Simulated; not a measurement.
# NiTe2 in the CdI2 structure: does it carry moments?

Several magnetic starts are tried on NiTe2 in the CdI2 structure.

Calculated with an electronic-structure code; PBE with U = 5.7 eV on Ni d, ortho-atomic projectors; plane waves, U on orthogonalised atomic orbitals unless named otherwise, collinear spin, no spin–orbit coupling.

## Step 1: The starting structure

The structure is trigonal, space group P-3m1 (No. 164). Conventional cell: a = 3.837 Å, b = 3.837 Å, c = 5.091 Å, α = 90.00°, β = 90.00°, γ = 120.00°. Ni has 6 Te at 2.57 Å nearest. Nearest to Te lie 3 Ni at 2.57 Å. CdI2 prototype, lattice guessed from radii. Farther neighbours and most contacts between anions are not listed.

This cell was built for the study (CdI2 prototype, lattice guessed from radii), not taken from an experiment; the compound need not form in this structure.

The cell was relaxed beforehand under PBE with U = 4.8 eV on Ni d, ortho-atomic projectors, D3(BJ) dispersion, from parallel moments.

## Step 2: Which atoms carry moments

One run in the crystal's own cell, under PBE with U = 5.7 eV on Ni d, ortho-atomic projectors, shows which elements keep a moment. Transition or f elements with 0.3 μB or more enter the spin model; moments induced on other atoms do not.

Contents of input.yaml:

```yaml
crystal:
  lattice:
    - [3.837440241, 0.0, 0.0]
    - [-1.918720121, 3.323320734, 0.0]
    - [0.0, 0.0, 5.090594536]
  atoms:
    - { symbol: Ni, position: [0.0, 0.0, 0.0], spin: 2.0 }
    - { symbol: Te, position: [0.333333333, 0.666666667, 0.256093925] }
    - { symbol: Te, position: [0.666666667, 0.333333333, 0.743906075] }
magnetization:
  spin_polarized: true
kpoints:
  mp_grid: { grid: [8, 8, 5] }
hamiltonian:
  xc: pbe
  hubbard:
    sites: [{ species: Ni, l: d, u_eff: 5.7 }]
    projectors: ortho-atomic
scf:
  occupations: { method: fermi_dirac, width: 0.05 }
output:
  eigenvalues: true
```

On the command line:

```
$ dft run input.yaml --threads 4 --pin off --max-ram 8192MiB --backend cpu --events-out ev --progress --plain --runs-dir out
```

Numbers of over 12 decimals in the logs are rounded to 6 here.

The log of the run:

```text
Engine: dft, x86_64-unknown-linux-gnu
Pseudopotentials: kind: paw
Pseudopotential: Ni, paw, valence charge 18, recommended cutoff 420 eV (normal), Ni.paw
Pseudopotential: Te, paw, valence charge 16, recommended cutoff 420 eV (normal), Te.paw
Functional definition: PBE
  parameter kappa = 0.804
  parameter beta = 0.066725
  exchange = pbe_x(kappa = kappa, mu = beta*pi^2/3)
  correlation = pbe_c(beta = beta)
Crystal: 3 atoms, lattice volume = 64.921 Å³
Basis set: ecut = 420 eV, 1265 PW (Γ)
Bands: 32, of which v1, the nominal top of the filled ones, is band 25 counted from 1 (24 counted from 0)
Symmetry: 12 space group operations
Space group: P-3m1 (ITA 164), of the structure as read, at distance tolerance 4.0e-5 Å
Magnetic group: BNS 164.85 (UNI 1315), of the structure as read, at distance tolerance 4.0e-5 Å
k-points: 40 of 320
Non-local potential: Ni, projectors of the file, l = 0: 3, l = 1: 2, l = 2: 3, l = 3: 1
Non-local potential: Te, projectors of the file, l = 0: 2, l = 1: 2, l = 2: 2, l = 3: 2
PAW form: soft (Blöchl's): semilocal exchange-correlation on the pseudo side does not see the compensation charge
PAW one-centre angular grid: Ni, 590 points (default); XC on 64 Gauss nodes
PAW one-centre angular grid: Te, 590 points (default); XC on 64 Gauss nodes
Initial density: superposition of atomic densities (chi_scale 0.1, normalization cell)
Starting moments: Σ|m| = 2 μB on 1 of 3 sites
Initial wavefunctions: pseudopotential atomic-orbital guess
Functional: x = pbe(κ = 0.804, μ = 0.219515), c = pbe(β = 0.066725)
SCF iter   1: F=—  HF=-19798.897668 eV  |F-HF|=—  |Δ(HF+E_count)|=         —  Δρ=1.75e-1 (↑1.96e-2 ↓1.75e-1)  dr2=1.84e1  dr2_m=5.16e0  M=0.254 μB ∫|m|=0.368 μB  β_m=0.30  ethr=3.10e-3  ⟨swp⟩=6.7  Hψ=10734  notcnv=0  defer=22
preconditioner: auto → Kerker (q_TF=auto, 2.612 Å⁻¹)  [metal: Δε(μ)=0.010 eV  Ē_g=11.251 eV  σ=0.050 eV  W_gap=0.05  n_scr=22 (ndim 8)  ℏωp=21.6 eV  f_vac=0.001  D(μ)=1.60/eV (n_scr^D=8)]
spin=Collinear: Kerker preconditioning applied to the charge; magnetization (m = ρ↑ − ρ↓) channel mixes plain (no charge-response kernel on spin).
SCF iter   2: F=—  HF=-19797.792674 eV  |F-HF|=—  |Δ(HF+E_count)|=    1.10e0  Δρ=5.48e-2 (↑5.48e-2 ↓4.79e-2)  dr2=1.53e0  dr2_m=1.36e0  M=0.464 μB ∫|m|=0.690 μB  β_m=0.30  ethr=3.10e-3  ⟨swp⟩=3.5  Hψ=6147  notcnv=0  defer=104
SCF iter   3: F=—  HF=-19797.832947 eV  |F-HF|=—  |Δ(HF+E_count)|=   4.03e-2  Δρ=5.37e-2 (↑3.16e-2 ↓5.37e-2)  dr2=1.77e0  dr2_m=9.94e-1  M=0.402 μB ∫|m|=0.569 μB  β_m=0.30  ethr=3.05e-3  ⟨swp⟩=2.0  Hψ=3896  notcnv=0  defer=101
[...]
Symmetry: 1 space group operations
k-points: 162 of 320 (time reversal used)
[...]
spin=Collinear: Kerker preconditioning applied to the charge; magnetization (m = ρ↑ − ρ↓) channel mixes plain (no charge-response kernel on spin).
[...]
an SCF from ferromagnetic starting moments (2.00, 0.00, 0.00 Bohr magnetons, atom by atom) was given up at its iteration 15, 0.17 meV above the state that the run had reached, since its moments had collapsed: that state stands; the SCF set out from the atoms and, under a Hubbard term, can stand on another filling of the shells than the run's state, so that by this SCF it is not known whether that order lies lower
WARN: the starting moments were not kept: the SCF closed with an absolute magnetisation of 1.6e-4 μB, where they sum to 2 μB in size (1 site). That is at most 0.1 of that sum. Measured as dr2_m measures the in/out step, that magnetisation stands 4.5e-8 eV from none, at or under the dr2_threshold of 1.0e-7 eV: it is no larger than a step whose dr2_m would equal this threshold. The system may hold no moment; this SCF s [...]
SCF converged after 37 iterations
Stability not told: one more pass did not bear out a value that the check read (along that value's direction the trial steps together read 2.3e-2, that pass 1.1e-2); the value that it reports is 2.3e-2: no lower mode is shown, and none is ruled out
Magnetization: 0.0001 μB (25.0001 up, 24.9999 down)
Absolute magnetization: 0.0002 μB (∫|ρ↑−ρ↓|, with the PAW one-centre terms)
Spin contamination: 0.0000 ħ² per cell (⟨S²⟩ above its minimum at these occupations)
Per-site moments (μB) at R_I (Å): [(0.000121658, 1.060390), (-2.9738282730044776e-6, 1.060390), (-2.973828273153757e-6, 1.060390)]
Free energy (F): -19797.870554 eV
Harris-Foulkes:  -19797.870554 eV  (|F-HF|=2.02e-9)
Internal energy: -19797.857222 eV  (E = F + TS)
E sigma→0 (E₀):  -19797.863888 eV
Entropy (-TS):   -0.013332 eV (-4.444 meV/atom)
Fermi energy:    13.060401 eV
--- Per-component energies (eV) ---
  E_band       = -778.068696
  E_kinetic    = 650.548011
  E_local      = -6780.374153  (includes V_loc(G=0)·N_el)
  E_nonlocal   = 25.165302
  E_hartree    = 3484.409915
  E_xc         = -334.453109
  E_vxc        = -319.181172  (∫ρ·V_xc dr)
  E_hubbard    = 2.211076  (on-site DFT+U / exact-exchange correction)
  E_vhub       = -21.461251  (the Hubbard potential's part of the band-sum identity)
  E_paw        = -10963.547778  (= ΣΔE_a)
  E_vpaw       = -1301.589490  (= ΣTr[D̂ρ^β])
  E_aug_tail   = 0.000074  (compensation charges beyond the density's cutoff)
  E_ewald      = -5881.816561
  E_smearing   = -0.013332  (= −TS)
  E_closure    = -0.000000  (closes the sum)
  Σ components = -19797.870554   (vs F -19797.870554, Δ=0.00e0)
--- Band table (eV; the first three rows and the last of 80) ---
  k-point 0 ↑: bands = [... 21 lower, 10.2884, 13.4839, 13.4839, 13.8439, 13.8439, 15.7665, 16.5579, 18.9285, ... 3 higher]
  k-point 1 ↑: bands = [... 21 lower, 10.3892, 13.1012, 13.1012, 14.3086, 14.3086, 14.7767, 16.8608, 19.2478, ... 3 higher]
  k-point 2 ↑: bands = [... 21 lower, 10.9809, 12.7865, 12.7865, 12.9055, 14.7861, 14.7861, 17.6790, 18.6944, ... 3 higher]
  k-point 39 ↓: bands = [... 21 lower, 9.8941, 10.1207, 10.2764, 10.6593, 14.8804, 15.4444, 19.4768, 20.2853, ... 3 higher]
Occupation matrices written to <dir>
```

The job ended after 63 s (4 threads of Intel Xeon at 2.70GHz, shared host; peak memory 0.89 GiB; 3.7 min of CPU time).

In the SCF lines HF is the Harris–Foulkes energy and dr2 the Hartree energy of the density residual, in eV; the loop may stop once dr2 is under the threshold and the program's other checks hold. Hψ counts applications of the Hamiltonian.

No atom keeps a moment above 0.05 μB.

The run ends non-magnetic; no element reaches 0.3 μB.

## Step 3: Parallel start

The parallel start is run again with a narrower occupation width, which is kinder to small moments.

input.yaml: that of step 2 with these lines changed.

```diff
@@ -19,3 +19,3 @@
 scf:
-  occupations: { method: fermi_dirac, width: 0.05 }
+  occupations: { method: fermi_dirac, width: 0.04 }
 output:
```

The log of the run:

```text
[...]
Crystal: 3 atoms, lattice volume = 64.921 Å³
Basis set: ecut = 420 eV, 1265 PW (Γ)
Bands: 32, of which v1, the nominal top of the filled ones, is band 25 counted from 1 (24 counted from 0)
Symmetry: 12 space group operations
[...]
k-points: 40 of 320
[...]
Starting moments: Σ|m| = 2 μB on 1 of 3 sites
[...]
SCF iter   1: F=—  HF=-19798.895325 eV  |F-HF|=—  |Δ(HF+E_count)|=         —  Δρ=1.75e-1 (↑1.97e-2 ↓1.75e-1)  dr2=1.84e1  dr2_m=5.16e0  M=0.250 μB ∫|m|=0.367 μB  β_m=0.30  ethr=3.10e-3  ⟨swp⟩=6.9  Hψ=10838  notcnv=0  defer=13
[...]
SCF iter  37: F=-19797.868176 eV  HF=-19797.868176 eV  |F-HF|=3.65e-9  |Δ(HF+E_count)|=   1.27e-9  Δρ=1.51e-6 (↑1.31e-6 ↓1.51e-6)  dr2=4.40e-9  dr2_m=1.41e-11  M=-0.000 μB ∫|m|=0.000 μB  ethr=6.34e-12  ⟨swp⟩=1.6  Hψ=7401  notcnv=0
SCF 1 converged in 37 iterations: F = -19797.868176 eV  dr2 = 4.40e-9
[...]
Symmetry: 1 space group operations
k-points: 162 of 320 (time reversal used)
[...]
SCF converged after 37 iterations
Magnetization: -0.0001 μB (25.0000 up, 25.0000 down)
Absolute magnetization: 0.0001 μB (∫|ρ↑−ρ↓|, with the PAW one-centre terms)
[...]
Per-site moments (μB) at R_I (Å): [(-9.010747683205684e-5, 1.060390), (2.2891342423889285e-6, 1.060390), (2.289134242592393e-6, 1.060390)]
Free energy (F): -19797.868176 eV
[...]
Internal energy: -19797.859812 eV  (E = F + TS)
E sigma→0 (E₀):  -19797.863994 eV
Entropy (-TS):   -0.008364 eV (-2.788 meV/atom)
Fermi energy:    13.061758 eV
[...]
--- Band table (eV; the first three rows and the last of 80) ---
  k-point 0 ↑: bands = [... 21 lower, 10.2898, 13.4837, 13.4837, 13.8444, 13.8444, 15.7664, 16.5579, 18.9286, ... 3 higher]
  k-point 1 ↑: bands = [... 21 lower, 10.3905, 13.1010, 13.1010, 14.3090, 14.3090, 14.7766, 16.8608, 19.2479, ... 3 higher]
  k-point 2 ↑: bands = [... 21 lower, 10.9813, 12.7862, 12.7862, 12.9055, 14.7866, 14.7866, 17.6790, 18.6946, ... 3 higher]
  k-point 39 ↓: bands = [... 21 lower, 9.8956, 10.1220, 10.2775, 10.6601, 14.8805, 15.4445, 19.4769, 20.2851, ... 3 higher]
Occupation matrices written to <dir>
```

It took 53 s on 4 threads; peak memory 0.88 GiB; 3.2 min of CPU time.

No atom keeps a moment above 0.05 μB.

The run ends non-magnetic.

## Step 4: Compensated q=(0,0,1/2) +− start

Some crystals lose a parallel moment but keep an opposed one, so this pattern is tried.

input.yaml, the sections that differ from step 3:

```yaml
crystal:
  lattice:
    - [3.837440241, 0.0, 0.0]
    - [-1.918720121, 3.323320734, 0.0]
    - [0.0, 0.0, 10.181189072]
  atoms:
    - { symbol: Ni, position: [0.0, 0.0, 0.0], spin: 2.0 }
    - { symbol: Ni, position: [0.0, 0.0, 0.5], spin: -2.0 }
    - { symbol: Te, position: [0.333333333, 0.666666667, 0.1280469625] }
    - { symbol: Te, position: [0.333333333, 0.666666667, 0.6280469625] }
    - { symbol: Te, position: [0.666666667, 0.333333333, 0.3719530375] }
    - { symbol: Te, position: [0.666666667, 0.333333333, 0.8719530375] }
kpoints:
  mp_grid: { grid: [8, 8, 3] }
output:
  eigenvalues: true
  write_density: true
  write_potential: true
  elf: true
  volumetric_format: npy
# magnetization, hamiltonian, scf: as in step 3
```

The log of the run:

```text
[...]
Crystal: 6 atoms, lattice volume = 129.841 Å³
Basis set: ecut = 420 eV, 2519 PW (Γ)
Bands: 63, of which v1, the nominal top of the filled ones, is band 50 counted from 1 (49 counted from 0)
Symmetry: 12 space group operations
[...]
k-points: 25 of 192
[...]
Starting moments: Σ|m| = 4 μB on 2 of 6 sites
[...]
k-point 1 ↑: bands = [... 46 lower, 13.1885, 13.1885, 13.5417, 14.2968, 14.2968, 14.7524, 14.7524, 15.0426, ... 9 higher]
  k-point 2 ↑: bands = [... 46 lower, 12.5696, 12.6143, 13.2047, 13.6477, 14.0073, 14.4648, 14.6920, 15.5541, ... 9 higher]
  k-point 24 ↓: bands = [... 46 lower, 10.3500, 10.4291, 10.7162, 11.3775, 12.8631, 13.6068, 14.2502, 14.9880, ... 9 higher]
Occupation matrices written to <dir>
[key lines of the parts left out:]
SCF converged after 2 iterations
Magnetization: -0.3609 μB (49.8196 up, 50.1804 down)
Free energy (F): -39595.728913 eV
Fermi energy:    13.076796 eV
```

It took 2 min on 4 threads; peak memory 1.6 GiB; 7.4 min of CPU time.

Spin moment in the sphere by atom:

```csv
atom,spin moment in the sphere (μB)
Ni1,-0.182
Ni2,-0.182
Te3,0.002
Te4,0.002
Te5,0.002
Te6,0.002
```

The run ends ferromagnetic.

## Step 5: Compensated q=(0,1/2,0) +− start

Some crystals lose a parallel moment but keep an opposed one, so this pattern is tried.

This run holds the same structure in another cell (b 3.837 → 7.675 Å, c 10.181 → 5.091 Å).

input.yaml, the sections that differ from step 4:

```yaml
crystal:
  lattice:
    - [3.837440241, 0.0, 0.0]
    - [-3.837440242, 6.646641468, 0.0]
    - [0.0, 0.0, 5.090594536]
  atoms:
    - { symbol: Ni, position: [0.0, 0.0, 0.0], spin: 2.0 }
    - { symbol: Ni, position: [0.0, 0.5, 0.0], spin: -2.0 }
    - { symbol: Te, position: [0.333333333, 0.3333333335, 0.256093925] }
    - { symbol: Te, position: [0.333333333, 0.8333333335, 0.256093925] }
    - { symbol: Te, position: [0.666666667, 0.1666666665, 0.743906075] }
    - { symbol: Te, position: [0.666666667, 0.6666666665, 0.743906075] }
kpoints:
  mp_grid: { grid: [8, 4, 5] }
output:
  eigenvalues: true
# magnetization, hamiltonian, scf: as in step 4
```

The log of the run:

```text
[...]
Crystal: 6 atoms, lattice volume = 129.841 Å³
Basis set: ecut = 420 eV, 2535 PW (Γ)
Bands: 63, of which v1, the nominal top of the filled ones, is band 50 counted from 1 (49 counted from 0)
Symmetry: 4 space group operations
[...]
k-points: 53 of 160
[...]
Starting moments: Σ|m| = 4 μB on 2 of 6 sites
[...]
k-point 1 ↑: bands = [... 46 lower, 11.4789, 13.1010, 13.1010, 13.7832, 14.3089, 14.3089, 14.5788, 14.7766, ... 9 higher]
  k-point 2 ↑: bands = [... 46 lower, 12.6131, 12.7862, 12.7862, 12.9055, 13.4691, 14.4416, 14.7865, 14.7866, ... 9 higher]
  k-point 52 ↓: bands = [... 46 lower, 10.7285, 10.7285, 10.8238, 10.8238, 14.3690, 14.3690, 15.4839, 15.4839, ... 9 higher]
Occupation matrices written to <dir>
[key lines of the parts left out:]
SCF converged after 22 iterations
Magnetization: 0.0000 μB (50.0000 up, 50.0000 down)
Free energy (F): -39595.736352 eV
Fermi energy:    13.061753 eV
```

The job ended after 2.8 min (4 threads; peak memory 2.6 GiB; 11 min of CPU time).

No atom keeps a moment above 0.05 μB.

The run ends non-magnetic.

## Step 6: Results

```
start “parallel +”                 : non-magnetic, largest moment 0 μB, 0.0 meV an atom
start “compensated q=(0,0,1/2) +−” : ferromagnetic, largest moment 0.182 μB, 1.4 meV an atom
start “compensated q=(0,1/2,0) +−” : non-magnetic, largest moment 0 μB, 0.0 meV an atom
```

What this shows: NiTe2 in the CdI2 structure kept no moment of 0.3 μB in the first parallel run. Of the further starts the lowest ends non-magnetic. Moments of this size hang on the mesh and the occupation width. Energies are taken at zero occupation width, and those of different cells carry their own mesh errors. The cell was built from a prototype and relaxed; a distortion that needs a larger cell, or another structure that the compound may prefer, is not captured.

[Logs and program files are shortened in this print: banners, set-up blocks, solver, clock and traceback lines can be left out without a mark of their own.]

[Logs are printed without paths, hosts, clocks, repeated set-up lines and the standing remarks that a program may print on its own settings, such as how far it seeks lower states.]

[Hosts, paths, dates, database ids (printed as entryN), source tags and the programs' standing remarks are cut or masked in the printed files.]

[Where a cell is said to come from a database of computed structures, the database is the Materials Project.]
